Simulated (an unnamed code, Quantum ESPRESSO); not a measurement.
## Quantum ESPRESSO and the unnamed code on the carriers of Mg2SO (invented, alpha-NaFeO2 type)

Wanted: the same band-edge quantities of Mg2SO (invented, alpha-NaFeO2 type) from two programs at one cell.

Main program and level: Quantum ESPRESSO 7.5 and the unnamed code; DFT PBE, scalar-relativistic, plane waves, GBRV ultrasoft pseudopotentials, in the first sound run; inputs show where later runs differ.

### 1. Starting point

It takes space group R-3m (No. 166, trigonal). The conventional cell has a = 3.365 Å, b = 3.365 Å, c = 16.636 Å, α = 90.00°, β = 90.00°, γ = 120.00°. Nearest to O lie 6 Mg at 2.28 Å. S has 6 Mg at 2.50 Å nearest. Nearest to Mg lie 3 O at 2.28 Å and 3 S at 2.50 Å. Farther neighbours and most contacts between anions are not listed.

### 2. Ground state, Quantum ESPRESSO

The self-consistent density of the unstrained cell, on which its band runs build.

scf.in

```
&control
   calculation = 'scf'
   prefix = 'x'
   outdir = './tmp'
   pseudo_dir = './pseudo'
   tprnfor = .true.
   tstress = .true.
/
&system
   ibrav = 0
   nat = 4
   ntyp = 3
   ecutwfc = 45.0
   ecutrho = 270.0
   occupations = 'fixed'
   nbnd = 18
/
&electrons
   conv_thr = 1.0d-12
   mixing_beta = 0.7
   electron_maxstep = 100
/
ATOMIC_SPECIES
 O      15.9990  O.upf
 S      32.0600  S.upf
 Mg     24.3050  Mg.upf
CELL_PARAMETERS angstrom
     1.682589007    0.971443216    5.545207388
    -1.682589007    0.971443216    5.545207388
     0.000000000   -1.942886432    5.545207388
ATOMIC_POSITIONS crystal
 O      0.000000000   0.000000000   0.000000000
 S      0.500000000   0.500000000   0.500000000
 Mg     0.261461713   0.261461713   0.261461713
 Mg     0.738538287   0.738538287   0.738538287
K_POINTS automatic
 9 9 9 0 0 0
```

The run is started by

```console
> OMP_NUM_THREADS=1 mpirun -n 4 pw.x -nk 4 -in scf.in > scf.out
```

What it wrote:

```text
Program PWSCF v.7.5

     This program is part of the open-source Quantum ESPRESSO suite
     for quantum simulation of materials; please cite
         "P. Giannozzi et al., J. Phys.:Condens. Matter 21 395502 (2009);
         "P. Giannozzi et al., J. Phys.:Condens. Matter 29 465901 (2017);
         "P. Giannozzi et al., J. Chem. Phys. 152 154105 (2020);
     in publications or presentations arising from this work. More details at

     Message from routine setup:
     using ibrav=0 with symmetry is DISCOURAGED, use correct ibrav instead

     G-vector sticks info
     --------------------
     sticks:   dense  smooth     PW     G-vecs:    dense   smooth      PW
     Sum        1451     969    321                27511    14985    2857

     Using Slab Decomposition

     bravais-lattice index     =            0
     lattice parameter (alat)  =      11.1035  a.u.
     unit-cell volume          =     366.9958 (a.u.)^3
     number of atoms/cell      =            4
     number of atomic types    =            3
     number of electrons       =        32.00
     number of Kohn-Sham states=           18
     kinetic-energy cutoff     =      45.0000  Ry
     charge density cutoff     =     270.0000  Ry
     scf convergence threshold =      1.0E-12
     mixing beta               =       0.7000
     number of iterations used =            8  plain     mixing
     Exchange-correlation=  SLA  PW   PBX  PBC
                           (   1   4   3   4   0   0   0)

     celldm(1)=  11.103509  celldm(2)=   0.000000  celldm(3)=   0.000000
     celldm(4)=   0.000000  celldm(5)=   0.000000  celldm(6)=   0.000000

     crystal axes: (cart. coord. in units of alat)
               a(1) = (   0.286363   0.165332   0.943749 )
               a(2) = (  -0.286363   0.165332   0.943749 )
               a(3) = (   0.000000  -0.330663   0.943749 )

     reciprocal axes: (cart. coord. in units 2 pi/alat)
               b(1) = (  1.746037  1.008075  0.353201 )
               b(2) = ( -1.746037  1.008075  0.353201 )
               b(3) = (  0.000000 -2.016149  0.353201 )

     PseudoPot. # 1 for O  read from file:
     ./pseudo/O.upf
     Pseudo is Ultrasoft + core correction, Zval =  6.0
     Using radial grid of  737 points,  5 beta functions with:
                l(1) =   0
                l(2) =   0
                l(3) =   1
                l(4) =   1
                l(5) =   2
     Q(r) pseudized with  8 coefficients,  rinner =    0.900   0.900   0.900
                                                       0.900   0.900

     PseudoPot. # 2 for S  read from file:
     ./pseudo/S.upf
     Pseudo is Ultrasoft + core correction, Zval =  6.0
     Using radial grid of  907 points,  6 beta functions with:
                l(1) =   0
                l(2) =   0
                l(3) =   1
                l(4) =   1
                l(5) =   2
                l(6) =   2
     Q(r) pseudized with  8 coefficients,  rinner =    1.300   1.300   1.300
                                                       1.300   1.300

     PseudoPot. # 3 for Mg read from file:
     ./pseudo/Mg.upf
     Pseudo is Ultrasoft, Zval = 10.0
     Using radial grid of  821 points,  7 beta functions with:
                l(1) =   0
                l(2) =   0
                l(3) =   0
                l(4) =   1
                l(5) =   1
                l(6) =   2
                l(7) =   2
     Q(r) pseudized with  8 coefficients,  rinner =    1.200   1.200   1.200
                                                       1.200   1.200

     atomic species   valence    mass     pseudopotential
     O                 6.00    15.99900     O ( 1.00)
     S                 6.00    32.06000     S ( 1.00)
     Mg               10.00    24.30500     Mg( 1.00)

     12 Sym. Ops., with inversion, found

   Cartesian axes

     site n.     atom                  positions (alat units)
         1        O      tau(   1) = (   0.0000000   0.0000000   0.0000000  )
         2        S      tau(   2) = (   0.0000000   0.0000000   1.4156232  )
         3        Mg     tau(   3) = (  -0.0000000   0.0000000   0.7402625  )
         4        Mg     tau(   4) = (  -0.0000000  -0.0000000   2.0909838  )

     number of k points=    85
                       cart. coord. in units 2pi/alat
        k(    1) = (   0.0000000   0.0000000   0.0000000), wk =   0.0027435
        k(    2) = (   0.0000000  -0.2240166   0.0392446), wk =   0.0164609
        k(    3) = (   0.0000000  -0.4480332   0.0784892), wk =   0.0164609
        k(    4) = (   0.0000000  -0.6720498   0.1177338), wk =   0.0164609
        k(    5) = (   0.0000000  -0.8960664   0.1569784), wk =   0.0164609
        k(    6) = (  -0.1940041  -0.1120083   0.0784892), wk =   0.0164609
        k(    7) = (  -0.1940041  -0.3360249   0.1177338), wk =   0.0329218
        k(    8) = (  -0.1940041  -0.5600415   0.1569784), wk =   0.0329218
        k(    9) = (  -0.1940041  -0.7840581   0.1962230), wk =   0.0329218
        k(   10) = (  -0.1940041   1.0080747  -0.1177338), wk =   0.0329218
        k(   11) = (  -0.1940041   0.7840581  -0.0784892), wk =   0.0329218
        k(   12) = (  -0.1940041   0.5600415  -0.0392446), wk =   0.0329218
        k(   13) = (  -0.1940041   0.3360249  -0.0000000), wk =   0.0164609
        k(   14) = (  -0.3880081  -0.2240166   0.1569784), wk =   0.0164609
        k(   15) = (  -0.3880081  -0.4480332   0.1962230), wk =   0.0329218
        k(   16) = (  -0.3880081  -0.6720498   0.2354676), wk =   0.0329218
[...]
k(   78) = (   0.0000000   1.5681162   0.0784892), wk =   0.0164609
        k(   79) = (   0.0000000   1.3440996   0.1177338), wk =   0.0164609
        k(   80) = (  -0.1940041  -0.1120083   0.4316905), wk =   0.0164609
        k(   81) = (  -0.1940041   1.6801245   0.1177338), wk =   0.0329218
        k(   82) = (  -0.1940041   1.4561079   0.1569784), wk =   0.0329218
        k(   83) = (   1.3580285   0.7840581  -0.1962230), wk =   0.0164609
        k(   84) = (   0.0000000  -0.0000000   0.4709351), wk =   0.0054870
        k(   85) = (   0.0000000   1.7921328   0.1569784), wk =   0.0164609

     Dense  grid:    27511 G-vectors     FFT dimensions: (  60,  60,  60)

     Smooth grid:    14985 G-vectors     FFT dimensions: (  48,  48,  48)

     Check: negative core charge=   -0.000002

     Initial potential from superposition of free atoms

     starting charge      31.3995, renormalised to      32.0000
     Starting wfcs are   18 randomized atomic wfcs

     per-process dynamical memory:    49.6 Mb

     Self-consistent Calculation

     iteration #  1     ecut=    45.00 Ry     beta= 0.70
[...]
k =-0.5820-0.3360 0.2355 (  1867 PWs)   bands (ev):

[...]
k =-0.5820-0.5600 0.2747 (  1871 PWs)   bands (ev):

[...]
k =-0.5820 1.2321-0.0392 (  1877 PWs)   bands (ev):

[...]
k =-0.5820 1.0081-0.0000 (  1871 PWs)   bands (ev):

[...]
k =-0.7760-0.4480 0.3140 (  1885 PWs)   bands (ev):

[...]
k =-0.7760 1.3441 0.0000 (  1886 PWs)   bands (ev):

[...]
k = 0.0000-0.0000 0.1177 (  1877 PWs)   bands (ev):

[...]
k = 0.0000-0.2240 0.1570 (  1872 PWs)   bands (ev):

[...]
k = 0.0000-0.4480 0.1962 (  1869 PWs)   bands (ev):

[...]
k = 0.0000-0.6720 0.2355 (  1878 PWs)   bands (ev):

[...]
k = 0.0000 1.1201-0.0785 (  1871 PWs)   bands (ev):

[...]
k = 0.0000 0.8961-0.0392 (  1864 PWs)   bands (ev):

[...]
k = 0.0000 0.6720 0.0000 (  1879 PWs)   bands (ev):

[...]
k = 0.0000 0.4480 0.0392 (  1861 PWs)   bands (ev):

[...]
k =-0.1940-0.1120 0.1962 (  1857 PWs)   bands (ev):

[...]
k =-0.1940-0.3360 0.2355 (  1866 PWs)   bands (ev):

[...]
k =-0.1940-0.5600 0.2747 (  1875 PWs)   bands (ev):

[...]
k =-0.1940 1.2321-0.0392 (  1876 PWs)   bands (ev):

[...]
k =-0.1940 1.0081-0.0000 (  1873 PWs)   bands (ev):

[...]
k =-0.1940 0.7841 0.0392 (  1870 PWs)   bands (ev):

[...]
k =-0.1940 0.5600 0.0785 (  1866 PWs)   bands (ev):

[...]
k =-0.3880-0.2240 0.2747 (  1865 PWs)   bands (ev):

[...]
k =-0.3880-0.4480 0.3140 (  1872 PWs)   bands (ev):

[...]
k =-0.3880 1.3441 0.0000 (  1864 PWs)   bands (ev):

[...]
k =-0.3880 1.1201 0.0392 (  1880 PWs)   bands (ev):

[...]
k =-0.3880 0.8961 0.0785 (  1868 PWs)   bands (ev):

[...]
k =-0.3880 0.6720 0.1177 (  1866 PWs)   bands (ev):

[...]
k =-0.5820-0.3360 0.3532 (  1876 PWs)   bands (ev):

[...]
k =-0.5820 1.4561 0.0392 (  1867 PWs)   bands (ev):

[...]
k =-0.5820 1.2321 0.0785 (  1879 PWs)   bands (ev):

[...]
k =-0.5820 1.0081 0.1177 (  1885 PWs)   bands (ev):

[...]
k =-0.5820 0.7841 0.1570 (  1861 PWs)   bands (ev):

[...]
k = 0.9700 0.5600-0.2747 (  1887 PWs)   bands (ev):

[...]
k = 0.9700 0.3360-0.2355 (  1882 PWs)   bands (ev):

[...]
k = 0.9700 0.1120-0.1962 (  1873 PWs)   bands (ev):

[...]
k = 0.7760 0.4480-0.1962 (  1878 PWs)   bands (ev):

[...]
k = 0.7760 0.2240-0.1570 (  1868 PWs)   bands (ev):

[...]
k = 0.5820 0.3360-0.1177 (  1870 PWs)   bands (ev):

[...]
k = 0.0000-0.0000 0.2355 (  1864 PWs)   bands (ev):

[...]
k = 0.0000-0.2240 0.2747 (  1874 PWs)   bands (ev):

[...]
k = 0.0000-0.4480 0.3140 (  1866 PWs)   bands (ev):

[...]
k = 0.0000 1.3441 0.0000 (  1875 PWs)   bands (ev):

[...]
k = 0.0000 1.1201 0.0392 (  1875 PWs)   bands (ev):

[...]
k = 0.0000 0.8961 0.0785 (  1878 PWs)   bands (ev):

[...]
k =-0.1940-0.1120 0.3140 (  1858 PWs)   bands (ev):

[...]
k =-0.1940-0.3360 0.3532 (  1875 PWs)   bands (ev):

[...]
k =-0.1940 1.4561 0.0392 (  1862 PWs)   bands (ev):

[...]
k =-0.1940 1.2321 0.0785 (  1877 PWs)   bands (ev):

[...]
k =-0.1940 1.0081 0.1177 (  1881 PWs)   bands (ev):

[...]
k =-0.3880-0.2240 0.3924 (  1866 PWs)   bands (ev):

[...]
k =-0.3880 1.5681 0.0785 (  1869 PWs)   bands (ev):

[...]
k =-0.3880 1.3441 0.1177 (  1867 PWs)   bands (ev):

[...]
k =-0.3880 1.1201 0.1570 (  1879 PWs)   bands (ev):

[...]
k = 1.1640 0.6720-0.2355 (  1866 PWs)   bands (ev):

[...]
k = 1.1640 0.4480-0.1962 (  1870 PWs)   bands (ev):

[...]
k = 0.9700 0.5600-0.1570 (  1884 PWs)   bands (ev):

[...]
k = 0.0000-0.0000 0.3532 (  1855 PWs)   bands (ev):

[...]
k = 0.0000-0.2240 0.3924 (  1874 PWs)   bands (ev):

[...]
k = 0.0000 1.5681 0.0785 (  1866 PWs)   bands (ev):

[...]
11.9602  13.9269

          k = 0.0000 1.3441 0.1177 (  1866 PWs)   bands (ev):

[...]
12.1292  13.2519

          k =-0.1940-0.1120 0.4317 (  1862 PWs)   bands (ev):

[...]
11.1380  14.2852

          k =-0.1940 1.6801 0.1177 (  1870 PWs)   bands (ev):

[...]
11.8490  13.9762

          k =-0.1940 1.4561 0.1570 (  1872 PWs)   bands (ev):

   -67.2832 -67.2817 -34.0685 -34.0598 -34.0507 -34.0472 -34.0458 -34.0424
    -9.7503  -4.4363   2.7451   3.8463   4.6652   5.1934   5.5422   6.8128
    12.4150  13.5572

          k = 1.3580 0.7841-0.1962 (  1859 PWs)   bands (ev):

   -67.2836 -67.2818 -34.0695 -34.0573 -34.0472 -34.0470 -34.0451 -34.0411
    -9.8404  -4.7597   2.9847   4.1104   4.9279   5.0901   5.9105   7.4398
    12.0661  13.7570

          k = 0.0000-0.0000 0.4709 (  1864 PWs)   bands (ev):

   -67.2842 -67.2819 -34.0713 -34.0524 -34.0446 -34.0446 -34.0405 -34.0405
    -9.9999  -5.2587   3.2933   4.3231   5.1523   5.1523   7.9691   7.9691
    10.8896  14.0302

          k = 0.0000 1.7921 0.1570 (  1876 PWs)   bands (ev):

   -67.2840 -67.2819 -34.0707 -34.0537 -34.0455 -34.0452 -34.0419 -34.0407
    -9.9550  -5.1297   3.3110   4.2259   5.0590   5.0890   7.2174   7.8004
    11.3323  14.0391

     highest occupied, lowest unoccupied level (ev):     8.0189    8.9850

!    total energy              =    -307.44118358 Ry
     estimated scf accuracy    <          2.8E-14 Ry

     The total energy is the sum of the following terms:
     one-electron contribution =    -196.59028399 Ry
     hartree contribution      =     104.30223009 Ry
     xc contribution           =     -49.88255487 Ry
     ewald contribution        =    -165.27057481 Ry

     convergence has been achieved in  12 iterations

     Forces acting on atoms (cartesian axes, Ry/au):

     atom    1 type  1   force =     0.00000000   -0.00000000   -0.00000000
     atom    2 type  2   force =     0.00000000    0.00000000   -0.00000000
     atom    3 type  3   force =    -0.00000000   -0.00000000    0.00000883
     atom    4 type  3   force =     0.00000000    0.00000000   -0.00000883

     Total force =     0.000012     Total SCF correction =     0.000001

     Computing stress (Cartesian axis) and pressure

          total   stress  (Ry/bohr**3)                   (kbar)     P=       -0.43
  -0.00000272  -0.00000000  -0.00000000           -0.40       -0.00       -0.00
   0.00000000  -0.00000272  -0.00000000            0.00       -0.40       -0.00
   0.00000000  -0.00000000  -0.00000335            0.00       -0.00       -0.49

     Writing all to output data dir ./tmp/x.save/ :
     XML data file, charge density, pseudopotentials, collected wavefunctions

   JOB DONE.
```

Elapsed: 41 s, on 4 MPI ranks of Arm Neoverse V1, shared host; peak memory 0.11 GiB.

Numbers from this step:

```
free energy                  : -4182.9504 eV
energy per atom              : -1045.7376 eV
volume per atom              : 13.60 Å³
pressure                     : -0.04300 GPa
gap on the ground-state mesh : 0.9661 eV
```

At this level the gap is 0.97 eV on the k-mesh of the self-consistent run, which can miss the band edges.

(Continued in part 2 of 6.)

[Launcher and loader lines and one remark on files are left out of these logs.]

[Logs are printed without paths, hosts, clocks, repeated set-up lines and the standing remarks that a program may print on its own settings, such as how far it seeks lower states.]

[Hosts, paths, dates, database ids (printed as entryN), source tags and the programs' standing remarks are cut or masked in the printed files.]
